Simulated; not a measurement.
# Ca on W(110): change of the work function

How does Ca on the longbridge site change the work function of W(110) as the layer fills?

Program: an electronic-structure code. Level of theory: plane-wave DFT, PBE, built-in PAW, in the first sound run; inputs show where later runs differ. Results are calculated unless marked as measured.

### Step 1. Set-up

The cell holds 4 atoms: 4 W. Its edges and angles: a = 2.737 Å, b = 2.737 Å, c = 24.703 Å, α = 90.0°, β = 90.0°, γ = 70.5°. Vacuum lies along c.

### Step 2. The clean slab

The bare slab comes first, as the zero from which every change is counted. The two lowest layers are held at bulk places and the upper ones relax. The dipole correction removes the false field that a one-sided slab makes across the periodic vacuum, so each face gets a flat vacuum level of its own.

input.yaml

```yaml
crystal:
  lattice:
    - [2.2344574285, -1.58, 0.0]
    - [2.2344574285, 1.58, 0.0]
    - [0.0, 0.0, 24.7033722856]
  atoms:
    - { symbol: W, position: [0.0, 0.0, 0.3643227287] }
    - { symbol: W, position: [0.5, 0.5, 0.4547742429] }
    - { symbol: W, position: [0.0, 0.0, 0.5452257571] }
    - { symbol: W, position: [0.5, 0.5, 0.6356772713] }
kpoints:
  mp_grid: { grid: [12, 12, 1] }
hamiltonian:
  xc: pbe
scf:
  occupations: { method: fermi_dirac, width: 0.1 }
  convergence: { dr2_threshold: 1.0e-08 }
efield:
  axis: 3
  dipole_correction: true
  ramp_position: 0.97
  ramp_width: 0.06
relax:
  f_tol: 0.02
  max_steps: 60
  constraints: [{ sites: [0, 1] }]
output:
  write_potential: true
  write_density: true
  volumetric_format: npy
```

Started as:

```
> dft run input.yaml --threads 4 --pin off --max-ram 6144MiB --backend cpu --events-out ev --progress --plain --runs-dir out
```

Numbers of over 12 decimals in the logs are rounded to 6 here.

Log:

```text
Engine: dft, aarch64-unknown-linux-gnu
Pseudopotentials: kind: paw
Pseudopotential: W, paw, valence charge 14, recommended cutoff 420 eV (normal), W.paw
Functional definition: PBE
  parameter kappa = 0.804
  parameter beta = 0.066725
  exchange = pbe_x(kappa = kappa, mu = beta*pi^2/3)
  correlation = pbe_c(beta = beta)
Crystal: 4 atoms, lattice volume = 174.428 Å³
Basis set: ecut = 420 eV, 3461 PW (Γ), exchange–correlation on 40×40×360 points (8 copies of the dense FFT grid, shifted against one another)
Bands: 34, of which v1, the nominal top of the filled ones, is band 28 counted from 1 (27 counted from 0)
Symmetry: 4 space group operations
k-points: 43 of 144
Non-local potential: W, projectors of the file, l = 0: 3, l = 1: 2, l = 2: 2, l = 3: 1
PAW form: soft (Blöchl's): semilocal exchange-correlation on the pseudo side does not see the compensation charge
PAW one-centre angular grid: W, 590 points (default); XC on 64 Gauss nodes
Initial density: superposition of atomic densities (neutral atoms: chi_scale 0, normalization atom), corrected by the library's trained network
Initial wavefunctions: pseudopotential atomic-orbital guess
Functional: x = pbe(κ = 0.804, μ = 0.219515), c = pbe(β = 0.066725)
SCF iter   1: F=—  HF=-41536.547941 eV  |F-HF|=—  |Δ(HF+E_count)|=         —  Δρ=9.69e-3  dr2=1.99e0  ethr=1.77e-3  p=0.000 e·Å  D=4.83e-14 V/Å  ΔV_dip=-0.00 eV  dr2_dipole=2.75e-7  V_vac-E_F(+/−)=5.06/5.06 eV  ⟨swp⟩=7.9  Hψ=15776  notcnv=0  defer=16
efield: sawtooth ramp at fractional position 0.9700 (set: `efield.ramp_position`, or a place that a band, a saddle search or an elastic batch's reference lends), width 0.0600; the density the first Hamiltonian is built on has a dipole p = 0.000 e·Å; the dipole correction subtracts the counter field D = 4.83e-14 V/Å, which shifts the + side's vacuum level by -0.00 eV against the − side's; the planar-averaged density in the ramp window peaks in size at 1.1e-5 e/Å³
automatic band count: the SCF goes on with 40 bands, as 34 were too few: the levels above may hold too much charge
preconditioner: auto → LDOS  [metal: Δε(μ)=0.044 eV  Ē_g=6.098 eV  σ=0.100 eV  W_gap=0.11  n_scr=16 (ndim 8)  ℏωp=13.8 eV  f_vac=0.562  D(μ)=3.18/eV (n_scr^D=14)  β→1.0]
SCF iter   2: F=—  HF=-41536.463453 eV  |F-HF|=—  |Δ(HF+E_count)|=   8.45e-2  Δρ=3.80e-3  dr2=1.53e-1  ethr=1.77e-3  p=-0.000 e·Å  D=-1.41e-5 V/Å  ΔV_dip=0.00 eV  dr2_dipole=9.41e-8  V_vac-E_F(+/−)=4.91/4.91 eV  ⟨swp⟩=2.0  Hψ=2409  notcnv=0  defer=46
SCF iter   3: F=—  HF=-41536.454051 eV  |F-HF|=—  |Δ(HF+E_count)|=   9.40e-3  Δρ=7.33e-4  dr2=4.77e-3  ethr=2.73e-4  p=-0.000 e·Å  D=-5.84e-6 V/Å  ΔV_dip=0.00 eV  dr2_dipole=2.39e-8  V_vac-E_F(+/−)=4.90/4.90 eV  ⟨swp⟩=1.9  Hψ=2195  notcnv=0  defer=48
SCF iter   4: F=—  HF=-41536.453642 eV  |F-HF|=—  |Δ(HF+E_count)|=   4.09e-4  Δρ=2.26e-4  dr2=2.83e-4  ethr=8.51e-6  p=-0.000 e·Å  D=-2.80e-6 V/Å  ΔV_dip=0.00 eV  dr2_dipole=3.72e-9  V_vac-E_F(+/−)=4.90/4.90 eV  ⟨swp⟩=2.2  Hψ=2210  notcnv=0  defer=48
SCF iter   5: F=—  HF=-41536.453616 eV  |F-HF|=—  |Δ(HF+E_count)|=   2.57e-5  Δρ=8.21e-5  dr2=9.88e-6  ethr=5.05e-7  p=-0.000 e·Å  D=-1.58e-6 V/Å  ΔV_dip=0.00 eV  dr2_dipole=4.44e-10  V_vac-E_F(+/−)=4.90/4.90 eV  ⟨swp⟩=2.8  Hψ=2489  notcnv=0  defer=48
SCF iter   6: F=—  HF=-41536.453677 eV  |F-HF|=—  |Δ(HF+E_count)|=   6.09e-5  Δρ=1.85e-5  dr2=1.78e-6  ethr=1.76e-8  p=-0.000 e·Å  D=-3.96e-7 V/Å  ΔV_dip=0.00 eV  dr2_dipole=1.10e-14  V_vac-E_F(+/−)=4.90/4.90 eV  ⟨swp⟩=3.0  Hψ=2816  notcnv=0  defer=46
SCF iter   7: F=—  HF=-41536.453677 eV  |F-HF|=—  |Δ(HF+E_count)|=   1.78e-7  Δρ=5.89e-6  dr2=9.96e-8  ethr=3.18e-9  p=-0.000 e·Å  D=-1.01e-7 V/Å  ΔV_dip=0.00 eV  dr2_dipole=1.15e-12  V_vac-E_F(+/−)=4.90/4.90 eV  ⟨swp⟩=2.1  Hψ=2209  notcnv=0  defer=46
SCF iter   8: F=—  HF=-41536.453677 eV  |F-HF|=—  |Δ(HF+E_count)|=   1.72e-7  Δρ=2.09e-6  dr2=1.13e-8  ethr=1.79e-11  p=-0.000 e·Å  D=-5.65e-8 V/Å  ΔV_dip=0.00 eV  dr2_dipole=6.97e-14  V_vac-E_F(+/−)=4.90/4.90 eV  ⟨swp⟩=12.3  Hψ=12536  notcnv=0
SCF iter   9: F=-41536.453677 eV  HF=-41536.453677 eV  |F-HF|=2.90e-9  |Δ(HF+E_count)|=   2.45e-9  Δρ=6.34e-7  dr2=1.02e-9  ethr=1.79e-11  p=-0.000 e·Å  D=-1.55e-8 V/Å  ΔV_dip=0.00 eV  dr2_dipole=4.30e-15  V_vac-E_F(+/−)=4.90/4.90 eV  ⟨swp⟩=10.8  Hψ=10717  notcnv=0
SCF 1 converged in 9 iterations: F = -41536.453677 eV  dr2 = 1.02e-9
  greatest PAW one-centre occupation: 1.000 electrons in one spin orbital (limit 2), on the W atom at site 0 (counted from 0), in its partial waves of l = 0
relax step   1: F+E_penalty+E_count = -41536.45367728 eV  Δ(F+E_penalty+E_count) = +0.000e0 eV  max|allowed force component| = 6.535e-1 eV/Å  Δτ_max = 0.0000 Å  (9 SCF iters, accepted)
Bands: 40, of which v1, the nominal top of the filled ones, is band 28 counted from 1 (27 counted from 0)
Initial density: handed on by an earlier stage of this run
Initial wavefunctions: those handed on with the density
iter 1 solved again at ethr=9.58e-4 eV; its pass at ethr=3.10e-3 eV (dr2=5.36e-1 eV) is discarded
SCF iter   1: F=—  HF=-41536.451060 eV  |F-HF|=—  |Δ(HF+E_count)|=         —  Δρ=7.55e-3  dr2=5.51e-1  ethr=9.58e-4  p=-0.000 e·Å  D=-4.98e-7 V/Å  ΔV_dip=0.00 eV  dr2_dipole=8.25e-2  V_vac-E_F(+/−)=4.92/4.92 eV  ⟨swp⟩=1.6  Hψ=6453  notcnv=0  defer=49
efield: sawtooth ramp at fractional position 0.9700 (set: `efield.ramp_position`, or a place that a band, a saddle search or an elastic batch's reference lends), width 0.0600; the density the first Hamiltonian is built on has a dipole p = -0.000 e·Å; the dipole correction subtracts the counter field D = -4.98e-7 V/Å, which shifts the + side's vacuum level by +0.00 eV against the − side's; the planar-averaged density in the ramp window peaks in size at 4.2e-6 e/Å³
preconditioner: auto → LDOS  [metal: Δε(μ)=0.008 eV  Ē_g=6.108 eV  σ=0.100 eV  W_gap=0.02  n_scr=16 (ndim 8)  ℏωp=13.8 eV  f_vac=0.561  D(μ)=3.03/eV (n_scr^D=12)  β→1.0]
SCF iter   2: F=—  HF=-41536.439067 eV  |F-HF|=—  |Δ(HF+E_count)|=   1.20e-2  Δρ=5.12e-3  dr2=1.98e-1  ethr=9.58e-4  p=0.007 e·Å  D=7.37e-3 V/Å  ΔV_dip=-0.18 eV  dr2_dipole=2.51e-3  V_vac-E_F(+/−)=4.72/4.90 eV  ⟨swp⟩=2.7  Hψ=2768  notcnv=0  defer=49
SCF iter   3: F=—  HF=-41536.411540 eV  |F-HF|=—  |Δ(HF+E_count)|=   2.75e-2  Δρ=1.14e-3  dr2=8.39e-3  ethr=3.53e-4  p=0.005 e·Å  D=5.11e-3 V/Å  ΔV_dip=-0.13 eV  dr2_dipole=6.86e-5  V_vac-E_F(+/−)=4.79/4.91 eV  ⟨swp⟩=2.4  Hψ=2949  notcnv=0  defer=49
[...]
SCF iter   4: F=—  HF=-41536.466247 eV  |F-HF|=—  |Δ(HF+E_count)|=   1.02e-3  Δρ=1.79e-4  dr2=1.18e-4  ethr=9.14e-6  p=0.004 e·Å  D=3.68e-3 V/Å  ΔV_dip=-0.09 eV  dr2_dipole=5.74e-7  V_vac-E_F(+/−)=4.81/4.90 eV  ⟨swp⟩=2.5  Hψ=2483  notcnv=0  defer=49
SCF iter   5: F=—  HF=-41536.466260 eV  |F-HF|=—  |Δ(HF+E_count)|=   1.35e-5  Δρ=5.43e-5  dr2=8.97e-6  ethr=2.11e-7  p=0.003 e·Å  D=3.19e-3 V/Å  ΔV_dip=-0.08 eV  dr2_dipole=8.65e-7  V_vac-E_F(+/−)=4.82/4.90 eV  ⟨swp⟩=2.2  Hψ=2723  notcnv=0  defer=49
SCF iter   6: F=—  HF=-41536.466316 eV  |F-HF|=—  |Δ(HF+E_count)|=   5.58e-5  Δρ=1.68e-5  dr2=2.41e-6  ethr=1.60e-8  p=0.003 e·Å  D=2.93e-3 V/Å  ΔV_dip=-0.07 eV  dr2_dipole=2.53e-8  V_vac-E_F(+/−)=4.83/4.90 eV  ⟨swp⟩=2.8  Hψ=3011  notcnv=0  defer=49
SCF iter   7: F=—  HF=-41536.466316 eV  |F-HF|=—  |Δ(HF+E_count)|=   9.87e-8  Δρ=6.68e-6  dr2=1.22e-7  ethr=4.30e-9  p=0.003 e·Å  D=2.81e-3 V/Å  ΔV_dip=-0.07 eV  dr2_dipole=1.60e-9  V_vac-E_F(+/−)=4.83/4.90 eV  ⟨swp⟩=2.0  Hψ=2145  notcnv=0  defer=49
SCF iter   8: F=—  HF=-41536.466316 eV  |F-HF|=—  |Δ(HF+E_count)|=   1.35e-7  Δρ=2.67e-6  dr2=2.96e-8  ethr=2.18e-10  p=0.003 e·Å  D=2.77e-3 V/Å  ΔV_dip=-0.07 eV  dr2_dipole=8.00e-10  V_vac-E_F(+/−)=4.83/4.90 eV  ⟨swp⟩=3.0  Hψ=3071  notcnv=0  defer=49
SCF iter   9: F=-41536.466316 eV  HF=-41536.466316 eV  |F-HF|=3.74e-9  |Δ(HF+E_count)|=   1.98e-8  Δρ=7.34e-7  dr2=1.32e-9  ethr=1.79e-11  p=0.003 e·Å  D=2.76e-3 V/Å  ΔV_dip=-0.07 eV  dr2_dipole=5.96e-13  V_vac-E_F(+/−)=4.83/4.90 eV  ⟨swp⟩=11.1  Hψ=11214  notcnv=0
SCF 3 converged in 9 iterations: F = -41536.466316 eV  dr2 = 1.32e-9
relax step   3: F+E_penalty+E_count = -41536.46631625 eV  Δ(F+E_penalty+E_count) = -1.264e-2 eV  max|allowed force component| = 9.000e-2 eV/Å  Δτ_max = 0.0345 Å  (9 SCF iters, accepted)
SCF iter   1: F=—  HF=-41536.467006 eV  |F-HF|=—  |Δ(HF+E_count)|=         —  Δρ=7.95e-4  dr2=4.51e-3  ethr=1.73e-4  p=0.003 e·Å  D=2.76e-3 V/Å  ΔV_dip=-0.07 eV  dr2_dipole=5.29e-4  V_vac-E_F(+/−)=4.83/4.90 eV  ⟨swp⟩=2.1  Hψ=2956  notcnv=0  defer=49
efield: sawtooth ramp at fractional position 0.9700 (set: `efield.ramp_position`, or a place that a band, a saddle search or an elastic batch's reference lends), width 0.0600; the density the first Hamiltonian is built on has a dipole p = 0.003 e·Å; the dipole correction subtracts the counter field D = 2.76e-3 V/Å, which shifts the + side's vacuum level by -0.07 eV against the − side's; the planar-averaged density in the ramp window peaks in size at 2.5e-6 e/Å³
preconditioner: auto → LDOS  [metal: Δε(μ)=0.042 eV  Ē_g=6.069 eV  σ=0.100 eV  W_gap=0.10  n_scr=16 (ndim 8)  ℏωp=13.8 eV  f_vac=0.561  D(μ)=3.08/eV (n_scr^D=14)  β→1.0]
SCF iter   2: F=—  HF=-41536.466782 eV  |F-HF|=—  |Δ(HF+E_count)|=   2.25e-4  Δρ=3.58e-4  dr2=1.22e-3  ethr=8.05e-6  p=0.002 e·Å  D=2.05e-3 V/Å  ΔV_dip=-0.05 eV  dr2_dipole=4.65e-5  V_vac-E_F(+/−)=4.85/4.90 eV  ⟨swp⟩=2.0  Hψ=2582  notcnv=0  defer=49
SCF iter   3: F=—  HF=-41536.466693 eV  |F-HF|=—  |Δ(HF+E_count)|=   8.84e-5  Δρ=1.37e-4  dr2=1.44e-4  ethr=2.17e-6  p=0.002 e·Å  D=2.31e-3 V/Å  ΔV_dip=-0.06 eV  dr2_dipole=1.26e-5  V_vac-E_F(+/−)=4.84/4.90 eV  ⟨swp⟩=2.0  Hψ=2277  notcnv=0  defer=49
SCF iter   4: F=—  HF=-41536.466668 eV  |F-HF|=—  |Δ(HF+E_count)|=   2.55e-5  Δρ=3.26e-5  dr2=6.82e-6  ethr=2.57e-7  p=0.002 e·Å  D=2.20e-3 V/Å  ΔV_dip=-0.05 eV  dr2_dipole=8.20e-7  V_vac-E_F(+/−)=4.84/4.90 eV  ⟨swp⟩=3.4  Hψ=3097  notcnv=0  defer=49
SCF iter   5: F=—  HF=-41536.466723 eV  |F-HF|=—  |Δ(HF+E_count)|=   5.51e-5  Δρ=1.10e-5  dr2=2.53e-7  ethr=1.22e-8  p=0.002 e·Å  D=2.19e-3 V/Å  ΔV_dip=-0.05 eV  dr2_dipole=5.43e-9  V_vac-E_F(+/−)=4.84/4.90 eV  ⟨swp⟩=2.5  Hψ=2375  notcnv=0  defer=49
SCF iter   6: F=—  HF=-41536.466723 eV  |F-HF|=—  |Δ(HF+E_count)|=   2.64e-7  Δρ=4.53e-6  dr2=3.51e-8  ethr=4.52e-10  p=0.002 e·Å  D=2.20e-3 V/Å  ΔV_dip=-0.05 eV  dr2_dipole=1.68e-10  V_vac-E_F(+/−)=4.84/4.90 eV  ⟨swp⟩=2.8  Hψ=3016  notcnv=0  defer=49
SCF iter   7: F=-41536.466723 eV  HF=-41536.466723 eV  |F-HF|=5.69e-9  |Δ(HF+E_count)|=   7.88e-8  Δρ=1.73e-6  dr2=9.35e-9  ethr=1.79e-11  p=0.002 e·Å  D=2.20e-3 V/Å  ΔV_dip=-0.05 eV  dr2_dipole=1.03e-12  V_vac-E_F(+/−)=4.84/4.90 eV  ⟨swp⟩=11.5  Hψ=11409  notcnv=0
SCF 4 converged in 7 iterations: F = -41536.466723 eV  dr2 = 9.35e-9
relax step   4: F+E_penalty+E_count = -41536.46672319 eV  Δ(F+E_penalty+E_count) = -4.069e-4 eV  max|allowed force component| = 1.129e-2 eV/Å  Δτ_max = 0.0139 Å  (7 SCF iters, accepted)
NSCF: frozen V_eff on 43 k-points
the band table was solved once a step of the walk had ended and its energy, with any forces and stress, was formed, with the checks that follow a solve (9071 applications of the Hamiltonian). They found nothing against the state; the energy, forces and stress were not computed again (output.eigenvalues in the input reference)
WARN: The output density's exchange-correlation potential varies sharply where the density is thin. Do not read a vacuum level from v_tot or v_xc, or from such a field of the output density. On a cell that repeats whose density bears no net charge and no dipole along the vacuum's axis use v_es (v_loc + v_h of the components); under efield.dipole_correction with no amplitude use v_es + v_field, which holds any externa [...]
SCF converged after 7 iterations
Free energy (F): -41536.466723 eV
Harris-Foulkes:  -41536.466723 eV  (|F-HF|=5.69e-9)
Internal energy: -41536.366955 eV  (E = F + TS)
E sigma→0 (E₀):  -41536.416839 eV
Entropy (-TS):   -0.099768 eV (-24.942 meV/atom)
Fermi energy:    5.203880 eV
Dipole field:    D = 0.002197 V/Å  (p = 0.002118 e·Å, saw-weighted, corrected)
Work function:   Φ+ = 4.8447 eV   Φ− = 4.8989 eV
Levels:          The Fermi level and band energies are counted from a zero that moves with the ramp; work functions are not
--- Per-component energies (eV) ---
  E_band       = -1291.057248
  E_kinetic    = 1792.505388
  E_local      = -71121.558076  (includes V_loc(G=0)·N_el)
  E_nonlocal   = 4.576205
  E_hartree    = 34741.224890
  E_xc         = -1063.352008
  E_vxc        = -949.335306  (∫ρ·V_xc dr)
  E_paw        = -34249.938995  (= ΣΔE_a)
  E_vpaw       = -499.704010  (= ΣTr[D̂ρ^β])
  E_aug_tail   = -0.000235  (compensation charges beyond the density's cutoff)
  E_efield     = 0.000002  (sawtooth field / dipole correction)
  E_vefield    = -0.001025  (∫n·V_field dr)
  E_ewald      = 28360.175874
  E_smearing   = -0.099768  (= −TS)
  E_closure    = -0.000000  (closes the sum)
  Σ components = -41536.466723   (vs F -41536.466723, Δ=0.00e0)
--- Forces (eV/Å), atoms counted from 1 ---
  atom   1  W      0.00000000     0.00000000     0.36117714
  atom   2  W      0.00000000    -0.00000000    -0.34159757
  atom   3  W      0.00000000    -0.00000000    -0.00830034
  atom   4  W      0.00000000    -0.00000000    -0.01129449
  max |Σ_I F_I| component: 1.53e-5 eV/Å
--- Band table (eV; the first three rows and the last of 43) ---
  k-point 0: bands = [... 24 lower, 3.7540, 3.7892, 3.9762, 4.5401, 4.8127, 5.7605, 6.0199, 6.9297, ... 8 higher]
  k-point 1: bands = [... 24 lower, 3.5720, 3.7614, 4.1231, 4.4811, 4.8136, 5.3411, 6.2452, 6.7515, ... 8 higher]
  k-point 2: bands = [... 24 lower, 3.3977, 3.5331, 3.9616, 4.3822, 4.9156, 5.2947, 6.6226, 6.6532, ... 8 higher]
  k-point 42: bands = [... 24 lower, 3.7933, 5.7375, 5.8442, 6.2645, 6.3571, 6.8712, 7.2505, 8.8378, ... 8 higher]
--- Relaxed structure (4 steps of the walk, 3 accepted, 0 SCFs on fresh bases) ---
  F+E_penalty+E_count = -41536.46672319 eV   max|allowed force component| = 1.129e-2 eV/Å
  atoms:
    - { symbol: W, position: [0.0, 0.0, 0.3643227287] }
    - { symbol: W, position: [0.5, 0.5, 0.4547742429] }
    - { symbol: W, position: [-6.653931166577865e-19, 6.653931166577865e-19, 0.546759] }
    - { symbol: W, position: [0.5, 0.5, 0.635499] }
```

The job ended after 66 s (4 threads of Arm Neoverse N1, shared host; peak memory 0.58 GiB).

Step by step:

```tsv
step	energy less that of the first step (eV)	largest force component (eV/Å)
1	0.0000	0.6535
2	0.0440	1.3654
3	-0.0126	0.0900
4	-0.0130	0.0113
```

Relaxation step 2 was tried and not accepted.

The run keeps the 4 symmetry operations that it works with, so distortions that break them were not tested.

The atoms that moved most (Å):

```tsv
atom	dx	dy	dz	length
W3	0.000	0.000	0.038	0.038
```

The relaxed structure:

```xyz
4
Lattice="2.2345 -1.5800 0.0000 2.2345 1.5800 0.0000 0.0000 0.0000 24.7034" Properties=species:S:1:pos:R:3
W     0.0000    0.0000    9.0000
W     2.2345    0.0000   11.2345
W     0.0000    0.0000   13.5068
W     2.2345    0.0000   15.6990
```

Numbers from this step:

| Quantity | Value |
| --- | --- |
| energy at zero smearing | -41536.4168 eV |
| work function, upper face | 4.845 eV |
| work function, lower face | 4.899 eV |
| dipole along the normal | 0.002118 e·Å |
| step between the vacuum levels | -0.05428 eV |

Running mean over 2.234 Å of the planar mean; the ramp of the sawtooth is left out. Table of electron's electrostatic potential energy less the Fermi level by z:

z (Å), electron's electrostatic potential energy less the Fermi level (eV) and a bar from the least value:
```
        4        4.9 ##############################
        5        4.9 ##############################
        6        4.8 ##############################
        7        3.3 ###########################
        8       -5.8 ############
        9      -12.2 #
       10      -12.6 #
       11      -12.7 
       12      -12.5 #
       13      -12.6 #
       14      -13.0 
       15      -12.9 
       16      -11.5 ##
       17       -2.3 ##################
       18        4.1 #############################
       19        4.8 ##############################
       20        4.8 ##############################
       21        4.8 ##############################
```

The relaxation took 4 steps and lowered the energy by 0.013 eV; the largest force on the free atoms ends at 0.011 eV/Å.

The work function of the upper face is 4.84 eV.

[end of part 1 of 5]

[Logs are printed without paths, hosts, clocks, repeated set-up lines and the standing remarks that a program may print on its own settings, such as how far it seeks lower states.]

[Hosts, paths, dates, database ids (printed as entryN), source tags and the programs' standing remarks are cut or masked in the printed files.]

[Maps of the electrostatic potential energy from the program leave out the sawtooth potential of an applied field or a dipole correction, so their vacuum need not be flat; planar profiles and work functions include it.]
